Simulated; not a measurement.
# The MXene Ti3C2 with S ends: bands and core levels, part 3 of 3

What would XPS and angle-resolved spectra of the MXene Ti3C2 with S ends look like?

DFT, LDA, plane-wave PAW, default files, scalar-relativistic.

So far, work function, upper face (eV): step 2 (relaxation) 6.34.

In doubt: the core-hole state may not be the lowest (step 4), which bears on core levels.

## 3. Layer-resolved bands, DOS and potential (continued)

Sums over each group's atoms; left-over states aren't shared out by site. Site centres, by row:

```tsv
group	element	shell	occupied states	centre of occupied part (eV)	centre up to the window's top (eV)
layer 1	S	3s	1.778	-11.03	-10.97
layer 1	S	3p	4.277	-2.623	-2.221
layer 2	Ti	4s	0.5458	-8.814	-8.632
layer 2	Ti	3d	2.884	-3.347	-1.4
layer 3	C	2s	1.33	-9.284	-9.162
layer 3	C	2p	3.2	-2.977	-2.531
inner group	Ti	4s	0.5103	-8.283	-8.202
inner group	Ti	3d	2.815	-3.377	-1.607
inner group	C	2s	1.33	-9.284	-9.162
inner group	C	2p	3.2	-2.977	-2.531
other layers	Ti	4s	0.5458	-8.814	-8.632
other layers	Ti	3d	2.884	-3.347	-1.4
other layers	S	3s	1.778	-11.03	-10.97
other layers	S	3p	4.277	-2.623	-2.221
```

Shapes are the site's partial DOS without matrix elements, which overweights lines from ligand s bands. Emission peaks, by row:

```tsv
line	energy (eV)	height (%)
S K-beta	-1.55	100
S K-beta, E along x	-4.05	74.53
S K-beta, E along x	-1.25	83.9
S K-beta, E along y	-4.05	74.53
S K-beta, E along y	-1.25	83.9
S K-beta, E along z	-1.8	138.6
S L2,3	-11.65	100
S L2,3	-4	5.329
S L2,3	-2	7.067
Ti L-alpha	-9.55	14.98
Ti L-alpha	-2.5	100
C K	-2.6	100
C K, E along x	-2.6	101.7
C K, E along y	-2.6	101.7
C K, E along z	-2.55	96.63
```

Recipe: projected DOS times atomic cross section and asymmetry factor (unpolarised light, 45° from the beam), occupied states only, Fermi edge at 300 K, a Lorentzian width of 0.05 eV growing by 0.05 eV per eV of binding energy, and a resolution of 0.1 eV. Each atom is damped by exp[−depth/(λ cos θ)], θ = 0° from the normal, λ from the universal curve. Curves are cut 10 eV under the photon energy, above any shell that the free atom's threshold puts out of reach, or at the lower edge of the window: 15.3 eV at 40.8 eV, 15.3 eV at 1486.7 eV, 15.3 eV at 5950 eV and 15.3 eV at 9251.7 eV. A star in tables and legends marks shells that hold the states left over by the projection (0.9 % of the filled ones), a stand-in for orbitals that the files don't project on. Matrix elements of the solid and inelastic losses aren't modelled, nor non-dipole terms, which matter above 3 keV.

How the area divides among the shells (%):

```tsv
shell	40.8 eV	1486.7 eV	5950 eV	9251.7 eV
S 3s	3.1	42.4	66.4	71.0
S 3p	6.5	30.5	14.9	10.8
Ti 4s	0.3	4.3	8.9	10.3
Ti 3d	67.7	11.5	1.8	0.9
C 2s	4.5	10.0	7.4	6.6
C 2p	17.8	1.0	0.2	0.1
```

Cross sections used, in Mb an electron:

```tsv
shell	40.8 eV	1486.7 eV	5950 eV	9251.7 eV
S 3s	0.21	9.8e-4	3.4e-5	1.0e-5
S 3p	0.14	2.5e-4	2.5e-6	5.0e-7
Ti 4s	0.061	2.3e-4	1.0e-5	3.3e-6
Ti 3d	2.0	9.2e-5	3.0e-7	4.2e-8
C 2s	0.56	3.1e-4	5.1e-6	1.3e-6
C 2p	0.84	9.8e-6	4.0e-8	6.5e-9
```

Regions along c: top from 13.2 to 19.3 Å, middle from 10.3 to 12.5 Å.

States with weight above 0.08 nearest the zero at K of the zone, within the window kept, -5.8 to 2.7 eV (levels that the program groups as degenerate share a row):

```tsv
E (eV)	weight, total	weight, top	weight, middle
-4.28	1.00	0.12	0.27
-4.22	2.00	0.93	0.07
-4.15	2.00	0.49	0.53
-3.10	1.00	0.17	0.17
-2.95	2.00	0.61	0.52
-2.26	2.00	0.37	0.86
-2.12	1.00	0.48	0.01
-2.10	1.00	0.48	0.01
2.12	2.00	0.60	0.58
2.26	1.00	0.15	0.59
```

States with weight above 0.08 nearest the zero at Γ of the zone, within the window kept, -5.8 to 2.7 eV (levels that the program groups as degenerate share a row):

```tsv
E (eV)	weight, total	weight, top	weight, middle
-2.80	2.00	0.29	0.81
-2.07	1.00	0.35	0.18
-1.72	2.00	0.67	0.15
-0.53	1.00	0.36	0.15
0.01	2.00	0.68	0.59
0.85	2.00	0.47	0.82
0.90	1.00	0.27	0.32
1.47	2.00	0.83	0.08
1.74	2.00	0.71	0.15
2.58	2.00	0.46	1.01
```

States with weight above 0.08 nearest the zero at M of the zone, within the window kept, -5.8 to 2.7 eV (levels that the program groups as degenerate share a row):

```tsv
E (eV)	weight, total	weight, top	weight, middle
-2.85	1.00	0.20	0.42
-2.79	1.00	0.14	0.36
-2.32	1.00	0.34	0.25
-1.95	1.00	0.29	0.12
-1.25	1.00	0.39	0.10
-0.87	1.00	0.35	0.19
-0.73	1.00	0.41	0.12
-0.14	1.00	0.32	0.13
1.37	1.00	0.29	0.21
2.59	1.00	0.19	0.52
```

The largest force component on a free atom is 0.029 eV/Å, so the atoms are at rest for these settings too. At the Fermi level the DOS is 2.44 states/eV a cell, and on the broadened curves Ti 3d holds 41 % of the total there.

## 4. Core levels by total-energy differences

System of this step: Ti3C2S2. The cell holds 28 atoms: 8 S, 12 Ti and 8 C. Cell: a = 6.163 Å, b = 6.163 Å, c = 22.800 Å, α = 90.0°, β = 90.0°, γ = 120.0°. It derives from Ti3C2. How the cell was made: MXene sheet; termination: S; lattice typed at the start. Regions: L1, 4 atoms (4 S); L2, 4 atoms (4 Ti); L3, 4 atoms (4 C); in, 8 atoms (4 Ti and 4 C); rest, 8 atoms (4 Ti and 4 S). Vacuum lies along c.

XPS shifts tell sites apart. Each chosen atom gets a core hole in a self-consistent pass of its own, in a cell repeated 2×2×1 to part the hole from its images.

Contents of input.yaml:

```yaml
crystal:
  lattice:
    - [6.1629140397, 0.0, 0.0]
    - [-3.0814570199, 5.3372401197, 0.0]
    - [0.0, 0.0, 22.8]
  atoms:
    - { symbol: S, position: [0.3333333333, 0.1666666667, 0.6744934673] }
    - { symbol: S, position: [0.3333333333, 0.6666666667, 0.6744934673] }
    - { symbol: S, position: [0.8333333333, 0.1666666667, 0.6744934673] }
    - { symbol: S, position: [0.8333333333, 0.6666666667, 0.6744934673] }
    - { symbol: Ti, position: [0.1666666667, 0.3333333333, 0.6055297338] }
    - { symbol: Ti, position: [0.1666666667, 0.8333333333, 0.6055297338] }
    - { symbol: Ti, position: [0.6666666667, 0.3333333333, 0.6055297338] }
    - { symbol: Ti, position: [0.6666666667, 0.8333333333, 0.6055297338] }
    - { symbol: C, position: [0.0, 0.0, 0.5541978876] }
    - { symbol: C, position: [0.0, 0.5, 0.5541978876] }
    - { symbol: C, position: [0.5, 0.0, 0.5541978876] }
    - { symbol: C, position: [0.5, 0.5, 0.5541978876] }
    - { symbol: Ti, position: [0.3333333333, 0.1666666667, 0.5] }
    - { symbol: Ti, position: [0.3333333333, 0.6666666667, 0.5] }
    - { symbol: Ti, position: [0.8333333333, 0.1666666667, 0.5] }
    - { symbol: Ti, position: [0.8333333333, 0.6666666667, 0.5] }
    - { symbol: C, position: [0.1666666667, 0.3333333333, 0.4458021124] }
    - { symbol: C, position: [0.1666666667, 0.8333333333, 0.4458021124] }
    - { symbol: C, position: [0.6666666667, 0.3333333333, 0.4458021124] }
    - { symbol: C, position: [0.6666666667, 0.8333333333, 0.4458021124] }
    - { symbol: Ti, position: [0.0, 0.0, 0.3944702662] }
    - { symbol: Ti, position: [0.0, 0.5, 0.3944702662] }
    - { symbol: Ti, position: [0.5, 0.0, 0.3944702662] }
    - { symbol: Ti, position: [0.5, 0.5, 0.3944702662] }
    - { symbol: S, position: [0.3333333333, 0.1666666667, 0.3255065327] }
    - { symbol: S, position: [0.3333333333, 0.6666666667, 0.3255065327] }
    - { symbol: S, position: [0.8333333333, 0.1666666667, 0.3255065327] }
    - { symbol: S, position: [0.8333333333, 0.6666666667, 0.3255065327] }
kpoints:
  mp_grid: { grid: [6, 6, 1] }
scf:
  occupations: { method: fermi_dirac, width: 0.05 }
  n_extra_bands: 8
hamiltonian:
  xc: lda
  pseudopotentials: { kind: paw }
output:
  forces: true
  write_potential: true
  volumetric_format: []
  core_levels:
    shells: { C: "1s", Ti: "2p", S: "2p" }
    counted_from: fermi_level
    add_spin: always
```

On the command line:

```
> dft run input.yaml --threads 4 --pin off --max-ram 6144MiB --backend cpu --events-out ev --progress --plain --runs-dir out
```

Numbers of over 12 decimals in the logs are rounded to 6 here.

Log:

```text
[...]
Crystal: 28 atoms, lattice volume = 749.959 Å³
Basis set: ecut = 420 eV, 14687 PW (Γ)
Bands: 120, of which v1, the nominal top of the filled ones, is band 112 counted from 1 (111 counted from 0)
Symmetry: 48 space group operations
[...]
k-points: 7 of 36
[...]
SCF iter   1: F=—  HF=-38333.888411 eV  |F-HF|=—  |Δ(HF+E_count)|=         —  Δρ=7.83e-3  dr2=8.15e-1  ethr=1.77e-3  ⟨swp⟩=6.0  Hψ=3922  notcnv=0
[...]
SCF iter   9: F=-38333.747341 eV  HF=-38333.747341 eV  |F-HF|=3.01e-9  |Δ(HF+E_count)|=   1.41e-8  Δρ=1.15e-6  dr2=1.08e-8  ethr=4.46e-11  ⟨swp⟩=13.3  Hψ=7313  notcnv=0
SCF 1 converged in 9 iterations: F = -38333.747341 eV  dr2 = 1.08e-8
[...]
── core hole 1/4: 2p of S 0 ──
── 2p of S 0: 160.297 eV over the cell without the hole, in 13 iterations ──
── core hole 2/4: 2p of Ti 4 ──
── 2p of Ti 4: 453.690 eV over the cell without the hole, in 15 iterations ──
── core hole 3/4: 1s of C 8 ──
── 1s of C 8: 278.041 eV over the cell without the hole, in 13 iterations ──
── core hole 4/4: 2p of Ti 12 ──
── 2p of Ti 12: 453.808 eV over the cell without the hole, in 14 iterations ──
SCF converged after 9 iterations
Free energy (F): -38333.747341 eV
[...]
Internal energy: -38333.690575 eV  (E = F + TS)
E sigma→0 (E₀):  -38333.718958 eV
Entropy (-TS):   -0.056766 eV (-2.027 meV/atom)
Fermi energy:    2.216149 eV
[...]
--- Forces (eV/Å), atoms counted from 1 ---
  atom   1  S     -0.00000000     0.00000000    -0.00548975
  atom   2  S     -0.00000000     0.00000000    -0.00548975
  atom   3  S     -0.00000000    -0.00000000    -0.00548975
  atom   4  S     -0.00000000     0.00000000    -0.00548975
  atom   5  Ti     0.00000000    -0.00000000    -0.00233419
  atom   6  Ti     0.00000000    -0.00000000    -0.00233419
  atom   7  Ti     0.00000000    -0.00000000    -0.00233419
  atom   8  Ti     0.00000000    -0.00000000    -0.00233419
  atom   9  C     -0.00000000    -0.00000000     0.00724714
  atom  10  C     -0.00000000    -0.00000000     0.00724714
  atom  11  C     -0.00000000    -0.00000000     0.00724714
  atom  12  C     -0.00000000    -0.00000000     0.00724714
  atom  13  Ti     0.00000000    -0.00000000     0.00000000
  atom  14  Ti     0.00000000    -0.00000000     0.00000000
  atom  15  Ti     0.00000000     0.00000000     0.00000000
  atom  16  Ti     0.00000000    -0.00000000     0.00000000
  atom  17  C      0.00000000     0.00000000    -0.00724714
  atom  18  C      0.00000000     0.00000000    -0.00724714
  atom  19  C      0.00000000     0.00000000    -0.00724714
  atom  20  C      0.00000000     0.00000000    -0.00724714
  atom  21  Ti    -0.00000000     0.00000000     0.00233419
  atom  22  Ti    -0.00000000     0.00000000     0.00233419
  atom  23  Ti    -0.00000000     0.00000000     0.00233419
  atom  24  Ti    -0.00000000     0.00000000     0.00233419
  atom  25  S      0.00000000    -0.00000000     0.00548975
  atom  26  S      0.00000000    -0.00000000     0.00548975
  atom  27  S      0.00000000    -0.00000000     0.00548975
  atom  28  S      0.00000000    -0.00000000     0.00548975
  max |Σ_I F_I| component: 1.94e-17 eV/Å
--- Band table (eV; the first three rows and the last of 7) ---
  k-point 0: bands = [... 108 lower, 2.0605, 2.0605, 2.0605, 2.2068, 2.2068, 3.0404, 3.0404, 3.0938, ... 4 higher]
  k-point 1: bands = [... 108 lower, 2.0171, 2.0275, 2.1523, 2.3651, 2.3651, 2.4196, 2.6483, 2.9733, ... 4 higher]
  k-point 2: bands = [... 108 lower, 1.6329, 1.7743, 1.9062, 1.9595, 2.2435, 2.5373, 2.9912, 2.9912, ... 4 higher]
  k-point 6: bands = [... 108 lower, 1.1291, 1.2167, 1.2167, 1.2167, 3.1780, 3.1780, 3.1780, 3.3141, ... 4 higher]
--- Core levels from the Fermi level (as output.core_levels.counted_from types it; a hole's nearest image at 6.2 Å) ---
  the holes have spin, as output.core_levels.add_spin types it
  atom         alike  shell      binding/eV   shift/eV difference/eV images/eV   SCF
  S 0              8     2p         160.297     +0.000       160.297         –    13
  Ti 4             8     2p         453.690     +0.000       453.690         –    15
  C 8              8     1s         278.041     +0.000       278.041         –    13
  Ti 12            4     2p         453.808     +0.118       453.808         –    14
  the dataset of S with a 2p hole: scattering error 0.001 eV (0.001 eV in the local channel); free atom: scalar-relativistic, large and small components
  the two lines of S's 2p: 2p1/2 +0.804 eV and 2p3/2 -0.402 eV off its levels, 1 : 2 in strength
  the dataset of Ti with a 2p hole: scattering error 0.003 eV; free atom: scalar-relativistic, large and small components
  the two lines of Ti's 2p: 2p1/2 +3.743 eV and 2p3/2 -1.871 eV off its levels, 1 : 2 in strength
  the dataset of C with a 1s hole: scattering error 0.003 eV (0.001 eV in the local channel); free atom: scalar-relativistic, large and small components
```

Wall time 4.5 min (4 threads of Arm Neoverse V2, shared host); peak memory 3 GiB.

This step gave:

* free energy: -38333.7473 eV
* energy at zero smearing: -38333.7190 eV
* smearing term TS: 0.05677 eV
* Fermi energy: 2.216 eV
* symmetry operations: 48
* work function, upper face: 6.339 eV
* work function, lower face: 6.339 eV

Levels are total-energy differences with one electron taken from the core. The electron goes to the Fermi level, so the difference is a binding energy from E_F. The hole's nearest image is 6.2 Å away.

```tsv
atom	region	shell	level (eV)	shift (eV)	potential at nucleus, shift (V)	j lines (eV)	doubts
S1	layer 1	2p	160.30	-	+0.00	161.10 / 159.89	-
Ti5	layer 2	2p	453.69	-0.12	-0.07	457.43 / 451.82	-
C9	layer 3	1s	278.04	-	+0.00	-	-
Ti13	inner group	2p	453.81	+0.00	+0.00	457.55 / 451.94	-
```

Levels of p, d and f shells are means over their two j lines, weighted by degeneracy; the splitting comes from the atom's own solve. Shifts count from the last listed atom of each element. A higher potential at the nucleus binds core electrons more tightly, so that column is a rough initial-state shift.

The Ti 2p lines of the listed atoms alone (other atoms of the cell aren't counted), as Gaussians 0.8 eV wide, no depth weighting. Intensity against Ti 2p level; read off at these points:

Ti 2p level (eV), intensity (%) and a bar:
```
   450.40          0 
   450.60          0 
   450.80          1 
   451.00          4 #
   451.20         15 ####
   451.40         38 ############
   451.60         72 ######################
   451.80         97 #############################
   451.89        100 ##############################
   452.00         94 ############################
   452.20         65 ###################
   452.40         32 ##########
   452.60         11 ###
   452.80          3 #
   453.00          1 
   453.20          0 
   453.40          0 
   453.60          0 
   453.80          0 
   454.00          0 
   454.20          0 
   454.40          0 
   454.60          0 
   454.80          0 
   455.00          0 
   455.20          0 
   455.40          0 
   455.60          0 
   455.80          0 
   456.00          0 
   456.20          0 
   456.40          0 
   456.60          2 #
   456.80          7 ##
   457.00         18 #####
   457.20         35 ##########
   457.40         48 ##############
   457.48         50 ###############
   457.60         48 ##############
   457.80         34 ##########
   458.00         17 #####
   458.20          6 ##
   458.40          2 
   458.60          0 
   458.80          0 
   459.00          0
```

## 5. A slab without images along the normal

System of this step: Ti3C2S2. The cell holds 7 atoms: 2 S, 3 Ti and 2 C. Its edges and angles: a = 3.081 Å, b = 3.081 Å, c = 22.800 Å, α = 90.0°, β = 90.0°, γ = 120.0°. It derives from Ti3C2. How the cell was made: MXene sheet; termination: S; lattice typed at the start. Regions: L1, 1 atom (1 S); L2, 1 atom (1 Ti); L3, 1 atom (1 C); in, 2 atoms (1 Ti and 1 C); rest, 2 atoms (1 Ti and 1 S). Vacuum lies along c.

Cutting the Coulomb interaction along the normal removes the images by another route.

Contents of input.yaml:

```yaml
crystal:
  lattice:
    - [3.0814570199, 0.0, 0.0]
    - [-1.5407285099, 2.6686200599, 0.0]
    - [0.0, 0.0, 22.8]
  atoms:
    - { symbol: S, position: [0.6666666667, 0.3333333333, 0.6744934673] }
    - { symbol: Ti, position: [0.3333333333, 0.6666666667, 0.6055297338] }
    - { symbol: C, position: [0.0, 0.0, 0.5541978876] }
    - { symbol: Ti, position: [0.6666666667, 0.3333333333, 0.5] }
    - { symbol: C, position: [0.3333333333, 0.6666666667, 0.4458021124] }
    - { symbol: Ti, position: [0.0, 0.0, 0.3944702662] }
    - { symbol: S, position: [0.6666666667, 0.3333333333, 0.3255065327] }
  periodic: [true, true, false]
kpoints:
  mp_grid: { grid: [18, 18, 1] }
scf:
  occupations: { method: fermi_dirac, width: 0.05 }
  n_extra_bands: 8
hamiltonian:
  xc: lda
  pseudopotentials: { kind: paw }
output:
  forces: true
  write_potential: true
  volumetric_format: []
  dos:
    projected: true
    de: 0.05
    e_range: [-30, 12]
    method: { smearing: { sigma: 0.15, scheme: gaussian } }
```

Log:

```text
Warning: crystal.periodic: the lattice vector that does not repeat stood 0.000° off the slab's normal, 22.800 Å along it as the deck builds it. The run solves the slab on a vector along the normal, 39.714 Å long, with every atom where it was (on the deck's vector they left 14.84 Å outside them, and the widest stretch free of ions among them is 1.57 Å). A fractional position that the run reports is one of the run's ce [...]
crystal.periodic: the lattice vector that does not repeat stood 0.000° off the slab's normal, 22.800 Å along it as the deck builds it. The run solves the slab on a vector along the normal, 39.714 Å long, with every atom where it was (on the deck's vector they left 14.84 Å outside them, and the widest stretch free of ions among them is 1.57 Å). A fractional position that the run reports is one of the run's cell, which [...]
[...]
Crystal: 7 atoms, lattice volume = 326.576 Å³
Basis set: ecut = 420 eV, 6385 PW (Γ)
Bands: 36, of which v1, the nominal top of the filled ones, is band 28 counted from 1 (27 counted from 0)
Symmetry: 12 space group operations
[...]
k-points: 37 of 324
[...]
SCF iter   1: F=—  HF=-9583.460822 eV  |F-HF|=—  |Δ(HF+E_count)|=         —  Δρ=5.87e-3  dr2=1.99e-1  ethr=1.77e-3  ⟨swp⟩=10.9  Hψ=8393  notcnv=0  defer=14
[...]
SCF iter   7: F=-9583.431439 eV  HF=-9583.431439 eV  |F-HF|=2.51e-8  |Δ(HF+E_count)|=   4.35e-7  Δρ=3.27e-6  dr2=4.06e-8  ethr=1.79e-10  ⟨swp⟩=23.6  Hψ=16506  notcnv=0
SCF 1 converged in 7 iterations: F = -9583.431439 eV  dr2 = 4.06e-8
[...]
SCF converged after 7 iterations
Free energy (F): -9583.431439 eV
[...]
Internal energy: -9583.409944 eV  (E = F + TS)
E sigma→0 (E₀):  -9583.420691 eV
Entropy (-TS):   -0.021496 eV (-3.071 meV/atom)
Fermi energy:    -6.357422 eV
[...]
--- Forces (eV/Å), atoms counted from 1 ---
  atom   1  S     -0.00000000    -0.00000000     0.01146688
  atom   2  Ti     0.00000000    -0.00000000    -0.02897555
  atom   3  C      0.00000000     0.00000000     0.01726331
  atom   4  Ti    -0.00000000     0.00000000     0.00000000
  atom   5  C     -0.00000000    -0.00000000    -0.01726331
  atom   6  Ti    -0.00000000     0.00000000     0.02897555
  atom   7  S      0.00000000     0.00000000    -0.01146688
  max |Σ_I F_I| component: 6.94e-18 eV/Å
--- Band table (eV; the first three rows and the last of 37) ---
  k-point 0: bands = [... 24 lower, -6.3477, -6.3477, -5.5116, -5.5116, -5.4582, -4.8926, -4.8926, -4.6163, ... 4 higher]
  k-point 1: bands = [... 24 lower, -6.4399, -6.3685, -5.8243, -5.7311, -5.5098, -4.9198, -4.8962, -4.4777, ... 4 higher]
  k-point 2: bands = [... 24 lower, -6.6662, -6.4619, -6.4550, -6.0655, -5.6926, -4.9560, -4.9190, -4.2684, ... 4 higher]
  k-point 36: bands = [... 24 lower, -8.6168, -8.6168, -8.4784, -8.4526, -4.2344, -4.2344, -4.0947, -3.6252, ... 4 higher]
  the weakly bound empty levels are not read free of the cell's end (no_gap_told)
```

Wall time 11 s (4 threads); peak memory 0.84 GiB; 44 s of CPU time.

This step gave:

```
free energy               : -9583.4314 eV
energy at zero smearing   : -9583.4207 eV
smearing term TS          : 0.02150 eV
Fermi energy              : -6.357 eV
symmetry operations       : 12
work function, upper face : 6.357 eV
work function, lower face : 6.357 eV
```

The planar mean, electrostatic potential oscillates, so the rows of the table below give means over windows of 2 Å about each position, cut where the curve ends. Its maxima inside the range that stand out by 2 % of the span (Å: eV): 8.1: -4.94, 9.7: -7.58, 10.6: -6.64, 12.2: -6.64, 13.1: -7.58, 14.7: -4.94. Its minima: 7.5: -8.08, 9.0: -11.0, 10.1: -8.91, 11.5: -10.9, 12.6: -8.91, 13.8: -11.0, 15.3: -8.08.

From the Fermi level. The planar mean, electrostatic potential by z; means over each step:

```tsv
z (Å)	planar mean, electrostatic potential (eV)
0	6.36
2	6.36
4	6.35
6	4.17
8	-7.40
10	-8.35
12	-8.74
14	-8.15
16	-1.24
18	6.31
20	6.36
22	6.36
24	6.36
26	6.36
28	6.36
30	6.36
32	6.36
34	6.36
36	6.36
38	6.36
```

The two runs compared:

```tsv
quantity	this run	base run	difference
work function, upper face (eV)	6.3574	6.3575	-1.0e-4
work function, lower face (eV)	6.3574	6.3575	-1.0e-4
```

The work function move by 0.00 eV at most against the base run, so this change doesn't matter for them.

## 6. Results

```yaml
work_function: 6.36 eV
ti_core_shifts_among_the_listed_atoms_from_the_last_listed_one: -0.12 to +0.00 eV
```

The Fermi level of the MXene Ti3C2 with S ends lies 6.36 eV below the vacuum. Core shifts: Ti -0.12 to +0.00 eV. At 1486.7 eV the valence spectrum has its highest listed peaks within 13 eV at 1.4 eV (S 3p), 1.9 eV (S 3p), 2.4 eV (S 3p), 4.1 eV (S 3p) and 11.5 eV (S 3s). The shell named is the one with most of the intensity, cross sections included, not always the one with most states there. In the main run, from 1486.7 eV towards hard X-rays the S 3s share grows by 29 points, as its cross section falls more slowly with photon energy than those of the shells it gains on. With Coulomb interaction cut along the normal, the work function stays within 0.02 eV. The run has no spin polarisation and ends without a clear gap; magnetic or distorted states weren't searched for. Small or evenly spaced maxima in the DOS and spectra can be ripples of the k-mesh.

[Logs are printed without paths, hosts, clocks, repeated set-up lines and the standing remarks that a program may print on its own settings, such as how far it seeks lower states.]

[Hosts, paths, dates, database ids (printed as entryN), source tags and the programs' standing remarks are cut or masked in the printed files.]

[Maps of the electrostatic potential energy from the program leave out the sawtooth potential of an applied field or a dipole correction, so their vacuum need not be flat; work functions include it.]
